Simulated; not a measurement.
# Simulated STM of Au(110)-(3x1)-Ge surface alloy

Aim: Tersoff-Hamann images and vacuum spectra of Au(110)-(3x1)-Ge surface alloy.

Calculated with an electronic-structure code; plane-wave DFT, PBE-D3(BJ), built-in PAW, in the first sound run; inputs show where later runs differ.

## 1. Starting point

The cell holds 15 atoms: 14 Au and 1 Ge. Cell: a = 4.080 Å, b = 8.655 Å, c = 23.070 Å, α = 90.0°, β = 90.0°, γ = 90.0°. Vacuum lies along c.

## 2. Relaxing the slab

The structure is relaxed first, because levels and dipoles at a surface follow the positions of the outer atoms.

Input file input.yaml:

```yaml
crystal:
  lattice:
    - [4.08, 0.0, 0.0]
    - [0.0, 8.6549870017, 0.0]
    - [0.0, 0.0, 23.0699913345]
  atoms:
    - { symbol: Au, position: [0.0, 0.0, 0.3684440049] }
    - { symbol: Au, position: [0.0, 0.33333333, 0.3684440049] }
    - { symbol: Au, position: [0.0, 0.66666667, 0.3684440049] }
    - { symbol: Au, position: [0.5, 0.16666667, 0.4309710259] }
    - { symbol: Au, position: [0.5, 0.5, 0.4309710259] }
    - { symbol: Au, position: [0.5, 0.83333333, 0.4309710259] }
    - { symbol: Au, position: [0.0, 0.0, 0.493498047] }
    - { symbol: Au, position: [0.0, 0.33333333, 0.493498047] }
    - { symbol: Au, position: [0.0, 0.66666667, 0.493498047] }
    - { symbol: Au, position: [0.5, 0.16666667, 0.556025068] }
    - { symbol: Au, position: [0.5, 0.5, 0.556025068] }
    - { symbol: Au, position: [0.5, 0.83333333, 0.556025068] }
    - { symbol: Au, position: [0.0, 0.0, 0.6185520891] }
    - { symbol: Au, position: [0.0, 0.33333333, 0.6185520891] }
    - { symbol: Ge, position: [0.0, 0.66666667, 0.6315559951] }
kpoints:
  mp_grid: { grid: [7, 4, 1] }
hamiltonian:
  xc: pbe
  dispersion: d3bj
scf:
  occupations: { method: fermi_dirac, width: 0.1 }
  convergence: { dr2_threshold: 1.0e-08 }
efield:
  axis: 3
  dipole_correction: true
  ramp_position: 0.97
  ramp_width: 0.06
relax:
  f_tol: 0.015
  max_steps: 90
  constraints: [{ sites: [0, 1, 2, 3, 4, 5] }]
output:
  write_potential: true
  write_density: true
  volumetric_format: npy
```

On the command line:

```console
> dft run input.yaml --threads 8 --pin off --max-ram 12288MiB --backend cpu --events-out ev --progress --plain --runs-dir out
```

Numbers of over 12 decimals in the logs are rounded to 6 here.

The program printed:

```text
Engine: dft, aarch64-unknown-linux-gnu
Pseudopotentials: kind: paw
Pseudopotential: Au, paw, valence charge 19, recommended cutoff 420 eV (normal), Au.paw
Pseudopotential: Ge, paw, valence charge 14, recommended cutoff 420 eV (normal), Ge.paw
Functional definition: PBE
  parameter kappa = 0.804
  parameter beta = 0.066725
  exchange = pbe_x(kappa = kappa, mu = beta*pi^2/3)
  correlation = pbe_c(beta = beta)
Crystal: 15 atoms, lattice volume = 814.656 Å³
Basis set: ecut = 420 eV, 15869 PW (Γ), exchange–correlation on 60×120×320 points (8 copies of the dense FFT grid, shifted against one another)
Bands: 168, of which v1, the nominal top of the filled ones, is band 140 counted from 1 (139 counted from 0)
Symmetry: 4 space group operations
Space group: Pmm2 (ITA 25), of the structure as read, at distance tolerance 9.3e-5 Å
k-points: 12 of 28
Non-local potential: Au, projectors of the file, l = 0: 3, l = 1: 2, l = 2: 2, l = 3: 1
Non-local potential: Ge, projectors of the file, l = 0: 2, l = 1: 2, l = 2: 3, l = 3: 1
PAW form: soft (Blöchl's): semilocal exchange-correlation on the pseudo side does not see the compensation charge
PAW one-centre angular grid: Au, 590 points (default); XC on 64 Gauss nodes
PAW one-centre angular grid: Ge, 590 points (default); XC on 64 Gauss nodes
Initial density: superposition of atomic densities (neutral atoms: chi_scale 0, normalization atom), corrected by the library's trained network
Initial wavefunctions: pseudopotential atomic-orbital guess
Functional: x = pbe(κ = 0.804, μ = 0.219515), c = pbe(β = 0.066725)
SCF iter   1: F=—  HF=-188387.980879 eV  |F-HF|=—  |Δ(HF+E_count)|=         —  Δρ=2.07e-3  dr2=2.21e-1  ethr=1.77e-3  p=0.059 e·Å  D=1.30e-2 V/Å  ΔV_dip=-0.30 eV  dr2_dipole=3.11e-4  V_vac-E_F(+/−)=4.41/4.71 eV  ⟨swp⟩=6.8  Hψ=8116  notcnv=0  defer=108
efield: sawtooth ramp at fractional position 0.9700 (set: `efield.ramp_position`, or a place that a band, a saddle search or an elastic batch's reference lends), width 0.0600; the density the first Hamiltonian is built on has a dipole p = 0.059 e·Å; the dipole correction subtracts the counter field D = 1.30e-2 V/Å, which shifts the + side's vacuum level by -0.30 eV against the − side's; the planar-averaged density in the ramp window peaks in size at 1.1e-5 e/Å³
preconditioner: auto → LDOS  [metal: Δε(μ)=0.080 eV  Ē_g=9.493 eV  σ=0.100 eV  W_gap=0.20  n_scr=180 (ndim 8)  ℏωp=16.9 eV  f_vac=0.616  D(μ)=5.10/eV (n_scr^D=16)  β→1.0]
SCF iter   2: F=—  HF=-188388.024821 eV  |F-HF|=—  |Δ(HF+E_count)|=   4.39e-2  Δρ=1.95e-3  dr2=1.03e-1  ethr=7.88e-5  p=0.086 e·Å  D=1.91e-2 V/Å  ΔV_dip=-0.44 eV  dr2_dipole=4.09e-5  V_vac-E_F(+/−)=4.63/5.07 eV  ⟨swp⟩=3.1  Hψ=5087  notcnv=0  defer=176
SCF iter   3: F=—  HF=-188388.005800 eV  |F-HF|=—  |Δ(HF+E_count)|=   1.90e-2  Δρ=3.30e-4  dr2=7.17e-4  ethr=3.68e-5  p=0.080 e·Å  D=1.78e-2 V/Å  ΔV_dip=-0.41 eV  dr2_dipole=9.97e-8  V_vac-E_F(+/−)=4.58/4.99 eV  ⟨swp⟩=2.1  Hψ=2759  notcnv=0  defer=176
SCF iter   4: F=—  HF=-188388.005854 eV  |F-HF|=—  |Δ(HF+E_count)|=   5.42e-5  Δρ=1.23e-4  dr2=1.51e-4  ethr=2.56e-7  p=0.082 e·Å  D=1.83e-2 V/Å  ΔV_dip=-0.42 eV  dr2_dipole=3.70e-8  V_vac-E_F(+/−)=4.59/5.01 eV  ⟨swp⟩=3.8  Hψ=4585  notcnv=0  defer=176
SCF iter   5: F=—  HF=-188388.005855 eV  |F-HF|=—  |Δ(HF+E_count)|=   1.45e-6  Δρ=3.97e-5  dr2=2.07e-5  ethr=5.41e-8  p=0.083 e·Å  D=1.84e-2 V/Å  ΔV_dip=-0.43 eV  dr2_dipole=9.59e-8  V_vac-E_F(+/−)=4.59/5.01 eV  ⟨swp⟩=2.6  Hψ=2891  notcnv=0  defer=176
SCF iter   6: F=—  HF=-188388.006052 eV  |F-HF|=—  |Δ(HF+E_count)|=   1.96e-4  Δρ=1.18e-5  dr2=1.62e-6  ethr=7.39e-9  p=0.083 e·Å  D=1.85e-2 V/Å  ΔV_dip=-0.43 eV  dr2_dipole=1.42e-9  V_vac-E_F(+/−)=4.59/5.02 eV  ⟨swp⟩=2.2  Hψ=3049  notcnv=0  defer=175
SCF iter   7: F=—  HF=-188388.006052 eV  |F-HF|=—  |Δ(HF+E_count)|=   9.20e-7  Δρ=4.42e-6  dr2=2.37e-7  ethr=5.77e-10  p=0.084 e·Å  D=1.86e-2 V/Å  ΔV_dip=-0.43 eV  dr2_dipole=5.31e-9  V_vac-E_F(+/−)=4.59/5.02 eV  ⟨swp⟩=3.6  Hψ=3915  notcnv=0  defer=175
SCF iter   8: F=—  HF=-188388.006053 eV  |F-HF|=—  |Δ(HF+E_count)|=   2.60e-7  Δρ=1.26e-6  dr2=1.55e-8  ethr=8.46e-11  p=0.084 e·Å  D=1.86e-2 V/Å  ΔV_dip=-0.43 eV  dr2_dipole=9.47e-11  V_vac-E_F(+/−)=4.59/5.02 eV  ⟨swp⟩=2.0  Hψ=2806  notcnv=0  defer=175
SCF iter   9: F=-188388.006053 eV  HF=-188388.006053 eV  |F-HF|=1.96e-8  |Δ(HF+E_count)|=   5.77e-8  Δρ=4.62e-7  dr2=1.63e-9  ethr=3.57e-12  p=0.084 e·Å  D=1.86e-2 V/Å  ΔV_dip=-0.43 eV  dr2_dipole=2.33e-11  V_vac-E_F(+/−)=4.59/5.02 eV  ⟨swp⟩=9.7  Hψ=13288  notcnv=0
WARN: dispersion: an atom stands within reach of a switch of its C6 between two reference coordination numbers of its element: through that C6 alone, e_disp changes by 0.025 eV or more while the distances to its neighbours run over a stretch of 0.05 Å that contains this geometry (sites counted from 0 in the run's list of atoms or, in a supercell that it derives, in that cell's: here a list of 15) — site 14 (Ge): coordination number 3.020 (about 2.59 to 3.45 with every neighbour 0.05 Å farther or nearer), switch near 3.408 between the references 2.919 (weight 0.94) and 3.897 (weight 0.05), e_disp changing by some 0.04 eV. [rest of the remark cut]
SCF 1 converged in 9 iterations: F = -188388.006053 eV  dr2 = 1.63e-9
  greatest PAW one-centre occupation: 1.000 electrons in one spin orbital (limit 2), on the Au atom at site 11 (counted from 0), in its partial waves of l = 0
relax step   1: F+E_penalty+E_count = -188388.00605277 eV  Δ(F+E_penalty+E_count) = +0.000e0 eV  max|allowed force component| = 8.885e-1 eV/Å  Δτ_max = 0.0000 Å  (9 SCF iters, accepted)
Initial density: handed on by an earlier stage of this run
Initial wavefunctions: those handed on with the density
iter 1 solved again at ethr=8.17e-5 eV; its pass at ethr=3.10e-3 eV (dr2=2.29e-1 eV) is discarded
SCF iter   1: F=—  HF=-188388.350942 eV  |F-HF|=—  |Δ(HF+E_count)|=         —  Δρ=4.85e-3  dr2=2.14e-1  ethr=8.17e-5  p=0.084 e·Å  D=1.86e-2 V/Å  ΔV_dip=-0.43 eV  dr2_dipole=5.51e-3  V_vac-E_F(+/−)=4.60/5.03 eV  ⟨swp⟩=2.0  Hψ=7930  notcnv=0  defer=169
efield: sawtooth ramp at fractional position 0.9700 (set: `efield.ramp_position`, or a place that a band, a saddle search or an elastic batch's reference lends), width 0.0600; the density the first Hamiltonian is built on has a dipole p = 0.084 e·Å; the dipole correction subtracts the counter field D = 1.86e-2 V/Å, which shifts the + side's vacuum level by -0.43 eV against the − side's; the planar-averaged density in the ramp window peaks in size at 1.1e-5 e/Å³
[...]
SCF iter   8: F=-188388.349617 eV  HF=-188388.349617 eV  |F-HF|=4.40e-8  |Δ(HF+E_count)|=   1.27e-7  Δρ=1.04e-6  dr2=9.43e-9  ethr=3.57e-12  p=0.052 e·Å  D=1.14e-2 V/Å  ΔV_dip=-0.26 eV  dr2_dipole=2.85e-14  V_vac-E_F(+/−)=4.69/4.95 eV  ⟨swp⟩=8.4  Hψ=14446  notcnv=0
SCF 3 converged in 8 iterations: F = -188388.349617 eV  dr2 = 9.43e-9
relax step   3: F+E_penalty+E_count = -188388.34961676 eV  Δ(F+E_penalty+E_count) = -4.563e-2 eV  max|allowed force component| = 1.604e-1 eV/Å  Δτ_max = 0.1946 Å  (8 SCF iters, accepted)
[...]
relax step   4: F+E_penalty+E_count = -188388.35698404 eV  Δ(F+E_penalty+E_count) = -7.367e-3 eV  max|allowed force component| = 2.569e-2 eV/Å  Δτ_max = 0.0206 Å  (7 SCF iters, accepted)
SCF iter   1: F=—  HF=-188388.357273 eV  |F-HF|=—  |Δ(HF+E_count)|=         —  Δρ=2.11e-4  dr2=4.20e-4  ethr=1.55e-6  p=0.050 e·Å  D=1.10e-2 V/Å  ΔV_dip=-0.25 eV  dr2_dipole=4.37e-5  V_vac-E_F(+/−)=4.69/4.94 eV  ⟨swp⟩=3.2  Hψ=4193  notcnv=0  defer=171
efield: sawtooth ramp at fractional position 0.9700 (set: `efield.ramp_position`, or a place that a band, a saddle search or an elastic batch's reference lends), width 0.0600; the density the first Hamiltonian is built on has a dipole p = 0.050 e·Å; the dipole correction subtracts the counter field D = 1.10e-2 V/Å, which shifts the + side's vacuum level by -0.25 eV against the − side's; the planar-averaged density in the ramp window peaks in size at 1.1e-5 e/Å³
preconditioner: auto → LDOS  [metal: Δε(μ)=0.031 eV  Ē_g=9.610 eV  σ=0.100 eV  W_gap=0.08  n_scr=180 (ndim 8)  ℏωp=16.9 eV  f_vac=0.620  D(μ)=4.68/eV (n_scr^D=16)  β→1.0]
SCF iter   2: F=—  HF=-188388.357259 eV  |F-HF|=—  |Δ(HF+E_count)|=   1.42e-5  Δρ=1.31e-4  dr2=4.28e-4  ethr=1.50e-7  p=0.049 e·Å  D=1.08e-2 V/Å  ΔV_dip=-0.25 eV  dr2_dipole=4.53e-5  V_vac-E_F(+/−)=4.69/4.94 eV  ⟨swp⟩=2.6  Hψ=4085  notcnv=0  defer=171
SCF iter   3: F=—  HF=-188388.357180 eV  |F-HF|=—  |Δ(HF+E_count)|=   7.97e-5  Δρ=3.56e-5  dr2=1.58e-5  ethr=1.50e-7  p=0.049 e·Å  D=1.09e-2 V/Å  ΔV_dip=-0.25 eV  dr2_dipole=2.30e-9  V_vac-E_F(+/−)=4.69/4.94 eV  ⟨swp⟩=2.0  Hψ=3066  notcnv=0  defer=171
SCF iter   4: F=—  HF=-188388.357335 eV  |F-HF|=—  |Δ(HF+E_count)|=   1.56e-4  Δρ=1.15e-5  dr2=1.58e-6  ethr=5.65e-9  p=0.049 e·Å  D=1.09e-2 V/Å  ΔV_dip=-0.25 eV  dr2_dipole=1.71e-8  V_vac-E_F(+/−)=4.69/4.94 eV  ⟨swp⟩=3.0  Hψ=3680  notcnv=0  defer=171
SCF iter   5: F=—  HF=-188388.357335 eV  |F-HF|=—  |Δ(HF+E_count)|=   2.40e-7  Δρ=2.39e-6  dr2=6.08e-8  ethr=5.63e-10  p=0.049 e·Å  D=1.09e-2 V/Å  ΔV_dip=-0.25 eV  dr2_dipole=2.33e-12  V_vac-E_F(+/−)=4.69/4.94 eV  ⟨swp⟩=2.3  Hψ=3034  notcnv=0  defer=171
SCF iter   6: F=-188388.357335 eV  HF=-188388.357335 eV  |F-HF|=1.48e-8  |Δ(HF+E_count)|=   6.58e-9  Δρ=7.06e-7  dr2=5.74e-9  ethr=3.57e-12  p=0.049 e·Å  D=1.09e-2 V/Å  ΔV_dip=-0.25 eV  dr2_dipole=2.86e-11  V_vac-E_F(+/−)=4.69/4.94 eV  ⟨swp⟩=10.2  Hψ=14014  notcnv=0
SCF 5 converged in 6 iterations: F = -188388.357335 eV  dr2 = 5.74e-9
relax step   5: F+E_penalty+E_count = -188388.35733522 eV  Δ(F+E_penalty+E_count) = -3.512e-4 eV  max|allowed force component| = 4.911e-3 eV/Å  Δτ_max = 0.0102 Å  (6 SCF iters, accepted)
NSCF: frozen V_eff on 12 k-points
the band table was solved once a step of the walk had ended and its energy, with any forces and stress, was formed, with the checks that follow a solve (10231 applications of the Hamiltonian). They found nothing against the state; the energy, forces and stress were not computed again (output.eigenvalues in the input reference)
WARN: The output density's exchange-correlation potential varies sharply where the density is thin. Do not read a vacuum level from v_tot or v_xc, or from such a field of the output density. On a cell that repeats whose density bears no net charge and no dipole along the vacuum's axis use v_es (v_loc + v_h of the components); under efield.dipole_correction with no amplitude use v_es + v_field, which holds any externa [...]
SCF converged after 6 iterations
Free energy (F): -188388.357335 eV
Harris-Foulkes:  -188388.357335 eV  (|F-HF|=1.48e-8)
Internal energy: -188388.198738 eV  (E = F + TS)
E sigma→0 (E₀):  -188388.278037 eV
Entropy (-TS):   -0.158597 eV (-10.573 meV/atom)
Fermi energy:    2.965808 eV
Dipole field:    D = 0.010911 V/Å  (p = 0.049121 e·Å, saw-weighted, corrected)
Work function:   Φ+ = 4.6916 eV   Φ− = 4.9433 eV
Levels:          The Fermi level and band energies are counted from a zero that moves with the ramp; work functions are not
--- Per-component energies (eV) ---
  E_band       = -7728.873183
  E_kinetic    = 8571.857123
  E_local      = -392804.597041  (includes V_loc(G=0)·N_el)
  E_nonlocal   = 1456.420016
  E_hartree    = 192163.256984
  E_xc         = -3259.000956
  E_vxc        = -3905.151870  (∫ρ·V_xc dr)
  E_paw        = -137913.402000  (= ΣΔE_a)
  E_vpaw       = -5374.390666  (= ΣTr[D̂ρ^β])
  E_aug_tail   = 0.020620  (compensation charges beyond the density's cutoff)
  E_efield     = 0.000268  (sawtooth field / dipole correction)
  E_vefield    = 0.474802  (∫n·V_field dr)
  E_ewald      = 143403.768305
  E_disp       = -6.522058  (pairwise vdW)
  E_smearing   = -0.158597  (= −TS)
  E_closure    = 0.000000  (closes the sum)
  Σ components = -188388.357335   (vs F -188388.357335, Δ=0.00e0)
--- Forces (eV/Å), atoms counted from 1 ---
  atom   1  Au     0.00000000     0.04889536     0.18078227
  atom   2  Au     0.00000000    -0.04889536     0.18078227
  atom   3  Au     0.00000000     0.00000000     0.43251243
  atom   4  Au     0.00000000     0.00000000    -0.23102097
  atom   5  Au     0.00000000    -0.00245560    -0.28716278
  atom   6  Au     0.00000000     0.00245560    -0.28716278
  atom   7  Au     0.00000000    -0.00176313     0.00181258
  atom   8  Au     0.00000000     0.00176313     0.00181258
  atom   9  Au     0.00000000     0.00000000     0.00098045
  atom  10  Au     0.00000000     0.00000000    -0.00423045
  atom  11  Au     0.00000000     0.00238526     0.00491066
  atom  12  Au     0.00000000    -0.00238526     0.00491066
  atom  13  Au     0.00000000     0.00319073     0.00046252
  atom  14  Au     0.00000000    -0.00319073     0.00046252
  atom  15  Ge     0.00000000     0.00000000     0.00018204
  max |Σ_I F_I| component: 3.40e-5 eV/Å
--- Band table (eV; the first three rows and the last of 12) ---
  k-point 0: bands = [... 136 lower, 1.2756, 1.3494, 2.1043, 2.5148, 3.0732, 4.3614, 4.6553, 4.9492, ... 24 higher]
  k-point 1: bands = [... 136 lower, 1.3408, 1.8891, 1.9066, 2.8517, 3.4395, 3.7816, 4.2830, 4.6301, ... 24 higher]
  k-point 2: bands = [... 136 lower, 1.7640, 2.0556, 2.6485, 3.0562, 3.2663, 3.3736, 4.0073, 4.4031, ... 24 higher]
  k-point 11: bands = [... 136 lower, 1.6687, 2.3981, 2.6211, 2.6731, 2.8495, 3.3516, 3.5095, 4.2161, ... 24 higher]
--- Relaxed structure (5 steps of the walk, 5 accepted, 0 SCFs on fresh bases) ---
  F+E_penalty+E_count = -188388.35733522 eV   max|allowed force component| = 4.911e-3 eV/Å
  atoms:
    - { symbol: Au, position: [0.0, 1.6666666713405221e-9, 0.3684440049] }
    - { symbol: Au, position: [0.0, 0.333333, 0.3684440049] }
    - { symbol: Au, position: [0.0, 0.666667, 0.3684440049] }
    - { symbol: Au, position: [0.5, 0.166667, 0.4309710259] }
    - { symbol: Au, position: [0.5, 0.500000, 0.4309710259] }
    - { symbol: Au, position: [0.5, 0.833333, 0.4309710259] }
    - { symbol: Au, position: [0.0, -0.00124867, 0.494678] }
    - { symbol: Au, position: [0, 0.334582, 0.494678] }
    - { symbol: Au, position: [0.0, 0.666667, 0.496898] }
    - { symbol: Au, position: [0.5, 0.166667, 0.561117] }
    - { symbol: Au, position: [0.5, 0.501486, 0.564748] }
    - { symbol: Au, position: [0.5, 0.831847, 0.564748] }
    - { symbol: Au, position: [0, 0.00140653, 0.619810] }
    - { symbol: Au, position: [0, 0.331927, 0.619810] }
    - { symbol: Ge, position: [0.0, 0.666667, 0.616855] }
```

It took 2.2 min on 8 threads of Arm Neoverse V1, shared host; peak memory 5.1 GiB; 17 min of CPU time.

The steps of the relaxation:

```
step  energy less that of the first step (eV)  largest force component (eV/Å)
   1                                   0.0000                          0.8885
   2                                  -0.2979                          0.3994
   3                                  -0.3436                          0.1604
   4                                  -0.3509                          0.0257
   5                                  -0.3513                          0.0049
```

Forces are held to the 4 operations that the run works with; a distortion that breaks them can't arise in this run.

The atoms that moved most (Å):

```
atom     dx      dy      dz  length
Ge15  0.000   0.000  -0.339   0.339
Au11  0.000   0.013   0.201   0.202
Au12  0.000  -0.013   0.201   0.202
Au10  0.000   0.000   0.117   0.117
 Au9  0.000   0.000   0.078   0.078
Au13  0.000   0.012   0.029   0.031
Au14  0.000  -0.012   0.029   0.031
 Au8  0.000   0.011   0.027   0.029
```

This step gave:

```
energy at zero smearing        : -188388.2780 eV
work function, upper face      : 4.692 eV
work function, lower face      : 4.943 eV
dipole along the normal        : 0.04912 e·Å
step between the vacuum levels : -0.2517 eV
```

The relaxation took 5 steps and lowered the energy by 0.35 eV; the largest force on the free atoms ends at 0.0049 eV/Å.

The work function of the upper face is 4.69 eV.

[end of part 1 of 3]

[Logs are printed without paths, hosts, clocks, repeated set-up lines and the standing remarks that a program may print on its own settings, such as how far it seeks lower states.]

[Hosts, paths, dates, database ids (printed as entryN), source tags and the programs' standing remarks are cut or masked in the printed files.]
